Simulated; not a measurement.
# Hf (model cell, started as body-centred cubic): phonons and vibrational spectra

Wanted: vibrations and spectra of Hf (model cell, started as body-centred cubic); the cell is already relaxed.

Method: DFT PBEsol, scalar-relativistic, plane waves, PAW; PAW set soft_1.

This is not the structure that Hf takes at ambient pressure and room temperature (hexagonal, No. 194); it is a model or a phase of other conditions.

## 1. Starting point

It takes space group Im-3m (No. 229, cubic). Conventional cell: a = 3.489 Å, b = 3.489 Å, c = 3.489 Å, α = 90.00°, β = 90.00°, γ = 90.00°. Nearest to Hf lie 8 Hf at 3.02 Å.

## 2. The dispersion

The cell comes from relaxations at this level that are not shown. Stability and thermal properties need the whole zone. Linear response on a 4×4×4 q mesh gives force constants as far as a supercell of that size would.

Contents of input.yaml:

```yaml
crystal:
  lattice:
    - [-1.7446090454, 1.7446090454, 1.7446090454]
    - [1.7446090454, -1.7446090454, 1.7446090454]
    - [1.7446090454, 1.7446090454, -1.7446090454]
  atoms:
    - { symbol: Hf, position: [0.0, 0.0, 0.0] }
kpoints:
  mp_grid: { grid: [16, 16, 16] }
hamiltonian:
  xc: pbesol
  pseudopotentials: { kind: paw, paw: { folder: soft_1 }, xc_functional: pbe }
scf:
  occupations: { method: methfessel_paxton, width: 0.2 }
output:
  eigenvalues: true
phonons:
  method: dfpt
  qmesh: [4, 4, 4]
  temperatures: { t_max: 1000, t_step: 50 }
  qpath:
    path:
      - [[0.0, 0.0, 0.0], [0.5, -0.5, 0.5], [0.0, 0.0, 0.5], [0.0, 0.0, 0.0], [0.25, 0.25, 0.25], [0.5, -0.5, 0.5]]
      - [[0.25, 0.25, 0.25], [0.0, 0.0, 0.5]]
    npoints: 10
```

Started as:

```bash
> dft run input.yaml --threads 8 --pin off --max-ram 16384MiB --backend cpu --events-out ev --progress --plain --runs-dir out
```

Numbers of over 12 decimals in the logs are rounded to 6 here.

What it wrote:

```text
Engine: dft, aarch64-unknown-linux-gnu
Pseudopotentials: kind: paw
Pseudopotential: Hf, paw, valence charge 26, recommended cutoff 420 eV (normal), soft_1/Hf.paw
Functional definition: PBEsol
  exchange = pbesol_x
  correlation = pbesol_c
Crystal: 1 atoms, lattice volume = 21.240 Å³
Basis set: ecut = 420 eV, 381 PW (Γ), exchange–correlation on 48×48×48 points (8 copies of the dense FFT grid, shifted against one another)
Bands: 17, of which v1, the nominal top of the filled ones, is band 13 counted from 1 (12 counted from 0)
Symmetry: 48 space group operations
k-points: 145 of 4096
Non-local potential: Hf, projectors of the file, l = 0: 3, l = 1: 2, l = 2: 2, l = 3: 3
PAW form: soft (Blöchl's): semilocal exchange-correlation on the pseudo side does not see the compensation charge
PAW frozen core: Hf, regenerated for the run's functional, and the local potential with it (the file was generated under x = pbe(κ = 0.804, μ = 0.219515), c = pbe(β = 0.066725))
PAW one-centre angular grid: Hf, 590 points (default); XC on 64 Gauss nodes
Initial density: superposition of atomic densities (chi_scale 0.1, normalization cell)
Initial wavefunctions: pseudopotential atomic-orbital guess
Functional: x = pbesol(κ = 0.804, μ = 0.123457), c = pbesol(β = 0.046)
SCF iter   1: F=—  HF=-15598.737936 eV  |F-HF|=—  |Δ(HF+E_count)|=         —  Δρ=3.09e-2  dr2=2.58e-1  ethr=3.10e-3  ⟨swp⟩=5.1  Hψ=11043  notcnv=0
preconditioner: auto → Kerker (q_TF=auto, 2.822 Å⁻¹)  [metal: Δε(μ)=0.050 eV  Ē_g=17.905 eV  σ=0.200 eV  W_gap=0.20  n_scr=12 (ndim 8)  ℏωp=39.5 eV  f_vac=0.000  D(μ)=1.53/eV (n_scr^D=18)]
SCF iter   2: F=—  HF=-15598.675414 eV  |F-HF|=—  |Δ(HF+E_count)|=   6.25e-2  S|Δr|=    0.00e0  Δρ=1.83e-2  dr2=9.20e-2  ethr=9.94e-4  ⟨swp⟩=2.9  Hψ=5126  notcnv=0
SCF iter   3: F=—  HF=-15598.651578 eV  |F-HF|=—  |Δ(HF+E_count)|=   2.38e-2  S|Δr|=    0.00e0  Δρ=8.69e-3  dr2=2.03e-2  ethr=3.54e-4  ⟨swp⟩=2.0  Hψ=4056  notcnv=0  defer=10
SCF iter   4: F=—  HF=-15598.636307 eV  |F-HF|=—  |Δ(HF+E_count)|=   1.53e-2  S|Δr|=    0.00e0  Δρ=2.94e-3  dr2=8.48e-4  ethr=7.80e-5  ⟨swp⟩=2.0  Hψ=4367  notcnv=0  defer=10
SCF iter   5: F=—  HF=-15598.636990 eV  |F-HF|=—  |Δ(HF+E_count)|=   6.83e-4  S|Δr|=    0.00e0  Δρ=5.30e-4  dr2=6.50e-5  ethr=3.26e-6  ⟨swp⟩=2.1  Hψ=3433  notcnv=0  defer=10
SCF iter   6: F=—  HF=-15598.637056 eV  |F-HF|=—  |Δ(HF+E_count)|=   6.54e-5  S|Δr|=    0.00e0  Δρ=1.08e-4  dr2=1.24e-6  ethr=2.50e-7  ⟨swp⟩=2.2  Hψ=4379  notcnv=0  defer=10
SCF iter   7: F=—  HF=-15598.637054 eV  |F-HF|=—  |Δ(HF+E_count)|=   1.67e-6  S|Δr|=    0.00e0  Δρ=2.12e-5  dr2=5.79e-8  ethr=4.78e-9  ⟨swp⟩=2.7  Hψ=4519  notcnv=0  defer=10
SCF iter   8: F=—  HF=-15598.637054 eV  |F-HF|=—  |Δ(HF+E_count)|=   5.48e-9  S|Δr|=    0.00e0  Δρ=3.41e-6  dr2=1.64e-9  ethr=2.23e-10  ⟨swp⟩=2.6  Hψ=4338  notcnv=0  defer=10
SCF iter   9: F=—  HF=-15598.637054 eV  |F-HF|=—  |Δ(HF+E_count)|=  3.09e-11  S|Δr|=    0.00e0  Δρ=5.17e-7  dr2=2.99e-11  ethr=6.33e-12  ⟨swp⟩=2.3  Hψ=4311  notcnv=0  defer=10
SCF iter  10: F=-15598.637054 eV  HF=-15598.637054 eV  |F-HF|=1.82e-12  |Δ(HF+E_count)|=  1.46e-11  S|Δr|=    0.00e0  Δρ=4.04e-8  dr2=1.54e-13  ethr=1.00e-12  ⟨swp⟩=7.1  Hψ=13161  notcnv=0
SCF 1 converged in 10 iterations: F = -15598.637054 eV  dr2 = 1.54e-13
  greatest PAW one-centre occupation: 0.998 electrons in one spin orbital (limit 2), on the Hf atom at site 0 (counted from 0), in its partial waves of l = 0
NSCF: frozen V_eff on 145 k-points
NSCF: frozen V_eff on 349 k-points
DFPT response loops at q = (0, 0, 0) (fractional): preconditioner auto → Kerker (q_TF=auto, 2.822 Å⁻¹) (partly filled bands, converged f_vac=0.000); β = 1.00, the filter's whole step (`scf.mixing.beta` (0.50) is not read by the response loops under this deck's `scf.mixing.preconditioner`; to damp them name `kerker` or `kerker_dos`, under which they read `scf.mixing.beta`, and type it under 1.00, their step now; both keys bind the ground state too); Broyden in place of MSR1
NSCF: frozen V_eff on 4352 k-points
DFPT response loops at q = (0, 0, 0.25) (fractional): mixed as the last ones told, above
NSCF: frozen V_eff on 2196 k-points
DFPT response loops at q = (0, 0, -0.5) (fractional): mixed as the last ones told, above
NSCF: frozen V_eff on 8192 k-points
DFPT response loops at q = (0, 0.25, 0.25) (fractional): mixed as the last ones told, above
NSCF: frozen V_eff on 1178 k-points
DFPT response loops at q = (0.25, 0.25, 0.25) (fractional): mixed as the last ones told, above
NSCF: frozen V_eff on 2320 k-points
DFPT response loops at q = (0.25, 0.25, -0.25) (fractional): mixed as the last ones told, above
NSCF: frozen V_eff on 4352 k-points
DFPT response loops at q = (0.25, -0.5, -0.5) (fractional): mixed as the last ones told, above
NSCF: frozen V_eff on 698 k-points
DFPT response loops at q = (-0.5, -0.5, -0.5) (fractional): mixed as the last ones told, above
SCF converged after 10 iterations
Stability not checked: this state was not tested for a lower state beside it, because cold or Methfessel-Paxton smearing, or corrected tetrahedra, fill the levels in a way that the test cannot read (fill_not_monotonic; see scf.lower_state_search)
Free energy (F): -15598.637054 eV
Harris-Foulkes:  -15598.637054 eV  (|F-HF|=1.82e-12)
Internal energy: -15598.640534 eV  (E = F + TS)
E sigma→0 (E₀):  -15598.637924 eV
Entropy (-TS):   0.003481 eV (3.481 meV/atom)
Fermi energy:    18.708087 eV
--- Per-component energies (eV) ---
  E_band       = 18.212296
  E_kinetic    = 411.596610
  E_local      = -6176.090841  (includes V_loc(G=0)·N_el)
  E_nonlocal   = 64.132791
  E_hartree    = 3017.138585
  E_xc         = -265.179449
  E_vxc        = -255.357736  (∫ρ·V_xc dr)
  E_paw        = -7575.154084  (= ΣΔE_a)
  E_vpaw       = -60.345784  (= ΣTr[D̂ρ^β])
  E_aug_tail   = 0.000098  (compensation charges beyond the density's cutoff)
  E_ewald      = -5076.335300
  E_core_change = 1.251056  (= ΣΔE_core)
  E_smearing   = 0.003481  (= −TS)
  E_closure    = -0.000000  (closes the sum)
  Σ components = -15598.637054   (vs F -15598.637054, Δ=0.00e0)
--- Band table (eV; the first three rows and the last of 145) ---
  k-point 0: bands = [... 9 lower, 7.4579, 7.4941, 11.5045, 20.2434, 20.2434, 20.2434, 23.1905, 23.1905]
  k-point 1: bands = [... 9 lower, 7.4571, 7.4909, 11.6588, 20.1346, 20.2043, 20.3976, 23.0098, 23.1890]
  k-point 2: bands = [... 9 lower, 7.4549, 7.4832, 12.1040, 19.8424, 20.0346, 20.8540, 22.6809, 23.1973]
  k-point 144: bands = [... 9 lower, 7.4685, 7.4685, 15.9036, 15.9036, 25.8740, 25.8740, 25.8740, 26.3590]
--- Phonons (Γ-DFPT): 1 representative perturbation + reference (Σ response iterations 3) ---
  ASR residual: 7.752e-6 → 0.000e0 eV/Å²; symmetrization residual: 1.091e-11 eV/Å²
  ASR residual per site (eV/Å²): 7.75e-6
  Γ frequencies (cm⁻¹): 0.00 0.00 0.00
--- Phonons (arbitrary-q DFPT): 8 irreducible q on the 4×4×4 mesh ---
  q = [0.0000, 0.0000, 0.0000] (star 1, of the zone-centre solve; hermiticity 4.38e-8, symmetrization 1.41e-6): -0.00 -0.00 0.00
  q = [0.0000, 0.0000, 0.2500] (star 12, 2 solved perturbations in 3336 linear systems a pass and spin channel, the states on 2176 of 4096 k-point pairs; hermiticity 1.90e-12, symmetrization 5.75e-12): -45.89 56.50 93.53
  q = [0.0000, 0.0000, -0.5000] (star 6, 2 solved perturbations in 1719 linear systems a pass and spin channel, the states on 1098 of 4096 k-point pairs; hermiticity 1.66e-12, symmetrization 2.06e-12): -87.56 88.61 96.36
  q = [0.0000, 0.2500, 0.2500] (star 24, 2 solved perturbations in 6272 linear systems a pass and spin channel, the states on 4096 of 4096 k-point pairs; hermiticity 8.23e-7, symmetrization 1.96e-12): -54.14 54.82 110.77
  q = [0.2500, 0.2500, 0.2500] (star 2, 1 solved perturbation on 589 of 4096 k-point pairs; hermiticity 5.13e-12, symmetrization 1.16e-11): -36.33 -36.33 -36.33
  q = [0.2500, 0.2500, -0.2500] (star 6, 2 solved perturbations in 1808 linear systems a pass and spin channel, the states on 1160 of 4096 k-point pairs; hermiticity 1.17e-12, symmetrization 1.99e-12): 73.59 91.97 91.97
  q = [0.2500, -0.5000, -0.5000] (star 12, 2 solved perturbations in 3336 linear systems a pass and spin channel, the states on 2176 of 4096 k-point pairs; hermiticity 2.47e-13, symmetrization 1.14e-12): 96.58 117.47 119.17
  q = [-0.5000, -0.5000, -0.5000] (star 1, 1 solved perturbation on 349 of 4096 k-point pairs; hermiticity 1.96e-13, symmetrization 1.40e-12): 138.32 138.32 138.32
  sum rule: each row above includes the acoustic sum rule's correction from the zone centre's row sums; it moved no ω² by more than (0.11 cm⁻¹)²
  mesh force constants: q→R imaginary residual 0.00e0; ASR residual 7.752e-6 → 0.000e0 eV/Å²; symmetrization residual 1.776e-15 eV/Å²
  interpolated dispersion: 62 rows × 3 modes
  density of states and harmonic sums: on the 28×28×28 q-mesh, interpolated from the force constants of a 4×4×4 supercell (no non-analytic term)
  largest difference from the sums on the solved wave vectors: F 3.79e-2 eV, S 4.75e-5 and C_V 9.84e-6 eV/K
  zero-point energy: 0.012496 eV/cell   skipped modes (ω ≤ 0): 421, of them read as no rigid motion or as one in doubt: 418 (6.849e-1 modes/cell left out, lowest -87.87 cm⁻¹)   left out of the sums: 2.28e-1 of the cell's modes: C_V's classical limit lies that fraction below 3 k_B per atom; for a crystal, a wire or a layer, F and S can be off by more, and a phonons.interpolated_qmesh denser along its periods is the remedy for the sampling
```

Run time: 1.8 min. Hardware: 8 threads of Arm Neoverse V1, shared host; peak memory 3.9 GiB; 13 min of CPU time.

In the SCF lines HF is the Harris–Foulkes energy and dr2 the Hartree energy of the density residual, in eV; the loop may stop once dr2 is under the threshold and the program's other checks hold. Hψ counts applications of the Hamiltonian.

Numbers from this step:

```
volume per atom                                         : 21.24 Å³
gap on the k-mesh                                       : 0 eV
sum-rule residual before enforcement                    : 7.75e-6 eV/Å²
lowest frequency on the path                            : -87.86 cm⁻¹
highest frequency on the path or at a solved wavevector : 138.3 cm⁻¹
lowest mode on the q mesh (acoustic modes at Γ apart)   : -87.56 cm⁻¹
```

Frequencies (cm⁻¹) solved at each irreducible wavevector; negative means imaginary. Frequencies by wavevector, by row:

| q in reciprocal lattice units | star | mode 1 | mode 2 | mode 3 |
| --- | --- | --- | --- | --- |
| 0 0 0 | 1 | 0 | 0 | 0 |
| 0 0 0.25 | 12 | -45.9 | 56.5 | 93.5 |
| 0 0 -0.5 | 6 | -87.6 | 88.6 | 96.4 |
| 0 0.25 0.25 | 24 | -54.1 | 54.8 | 110.8 |
| 0.25 0.25 0.25 | 2 | -36.3 | -36.3 | -36.3 |
| 0.25 0.25 -0.25 | 6 | 73.6 | 92 | 92 |
| 0.25 -0.5 -0.5 | 12 | 96.6 | 117.5 | 119.2 |
| -0.5 -0.5 -0.5 | 1 | 138.3 | 138.3 | 138.3 |

Interpolated from a 4×4×4 q mesh. The phonon branches at the labelled points (cm⁻¹):

| point | branch 1 | branch 2 | branch 3 |
| --- | --- | --- | --- |
| Γ | 0 | 0 | 0 |
| halfway | 74 | 92 | 92 |
| H | 138 | 138 | 138 |
| halfway | 97 | 118 | 119 |
| N | -88 | 89 | 96 |
| halfway | -46 | 56 | 94 |
| Γ | 0 | 0 | 0 |
| halfway | -44 | -44 | 118 |
| P | -36 | -36 | -36 |
| halfway | 79 | 107 | 107 |
| H | 138 | 138 | 138 |
| jump to P | -36 | -36 | -36 |
| halfway | -86 | 65 | 86 |
| N | -88 | 89 | 96 |

The phonon branches as a text plot (rows in cm⁻¹):

```
    134 |         ******                                ***
    124 |        **    **                   *          *
    115 |        *      ***                * *        *
    105 |       *         **              *          **
     96 |     **         * *******            *     *         ***
     86 |       *           ****  *      *                     **
     77 |    ***                *                  * *       **
     68 |    *            *        *                        *
     58 |   *                    *      *      *  *
     49 |  *                      * *                        *
     39 |                          *                *
     30 | **                           *         *         **
     20 | *                         **
     11 |                            *
      2 |*                            ***
     -8 |                            *
    -17 |                           *    *
    -27 |                          *      *
    -36 |                         *             *          *
    -45 |                        *         *       *
    -55 |                                   *  *           *
    -64 |                  *                 **  **
    -74 |                       *                           *
    -83 |                   ****                             ****
         Γ           H       N        Γ         P        H|P    N
```

Tetrahedra on a 28×28×28 mesh, mean over bins of 2 cm-1. Interpolated from a 4×4×4 q mesh. The phonon density of states by wavenumber; read off at these points:

| wavenumber (cm⁻¹) | phonon density of states (1/cm⁻¹/cell) |
| --- | --- |
| -80 | 0.00991 |
| -70 | 0.0151 |
| -60 | 0.00991 |
| -50 | 0.00866 |
| -40 | 0.00749 |
| -30 | 0.00606 |
| -20 | 0.00456 |
| -10 | 0.00377 |
| 0 | 0.00360 |
| 10 | 0.00378 |
| 20 | 0.00506 |
| 30 | 0.00704 |
| 40 | 0.00957 |
| 50 | 0.0120 |
| 60 | 0.0143 |
| 70 | 0.0168 |
| 80 | 0.0205 |
| 90 | 0.0247 |
| 100 | 0.0441 |
| 110 | 0.0487 |
| 120 | 0.0176 |
| 130 | 0.00994 |

Second derivatives of the energy by pair, one row for each kind of neighbour of each atom listed. Each entry sums the pair over the periodic images of the supercell that the q mesh stands for, and in a polar crystal it holds the long-range dipole part too. Force constants by pair, by row:

| atom | neighbour | distance (Å) | third of the trace (eV/Å²) | along the pair's line (eV/Å²) |
| --- | --- | --- | --- | --- |
| Hf1 | itself | 0 | 3.769 | – |
| Hf1 | Hf | 3.022 | -0.7601 | -2.266 |
| Hf1 | Hf | 3.489 | 0.6186 | 1.101 |
| Hf1 | Hf | 4.934 | -0.0483 | -0.3938 |
| Hf1 | Hf | 5.786 | -0.0082 | -0.0226 |
| Hf1 | Hf | 6.044 | -0.0406 | 0.0505 |
| Hf1 | Hf | 6.978 | -0.161 | -0.3653 |

Symmetry leaves 8 wavevectors to solve. The lowest mode among them, the acoustic zeros apart, lies at q = (0, 0, -0.5) and is imaginary, 87.6i cm⁻¹, so the energy falls along it.

## 3. Results

```
space group (within 0.01 Å)                             : Im-3m
volume per atom                                         : 21.2 Å³
electronic character                                    : no gap on this mesh
lowest mode on the q mesh (acoustic modes at Γ apart)   : -87.6 cm⁻¹
highest frequency on the path or at a solved wavevector : 138 cm⁻¹
imaginary modes on the 4×4×4 q mesh                     : yes
```

In words: Modes are clearly imaginary (beyond 10i cm⁻¹) at 4 of the 8 irreducible wavevectors, most at q = (0, 0, -0.5) (87.6i cm⁻¹), so this structure is not a minimum of the energy. With no gap, or one that is small against the smearing, the frequencies hang on the k mesh and the smearing, most of all near Kohn anomalies. Spin-orbit coupling is left out, which can matter for the heavy elements here. The PAW files were made for PBE and serve the other functionals too. The starting cell was built on a prototype and not taken from a measurement, so the phase need not exist. These are harmonic frequencies at zero temperature: anharmonic shifts, linewidths and thermal expansion are left out.

[Logs are printed without paths, hosts, clocks, repeated set-up lines and the standing remarks that a program may print on its own settings, such as how far it seeks lower states.]

[Hosts, paths, dates, database ids (printed as entryN), source tags and the programs' standing remarks are cut or masked in the printed files.]
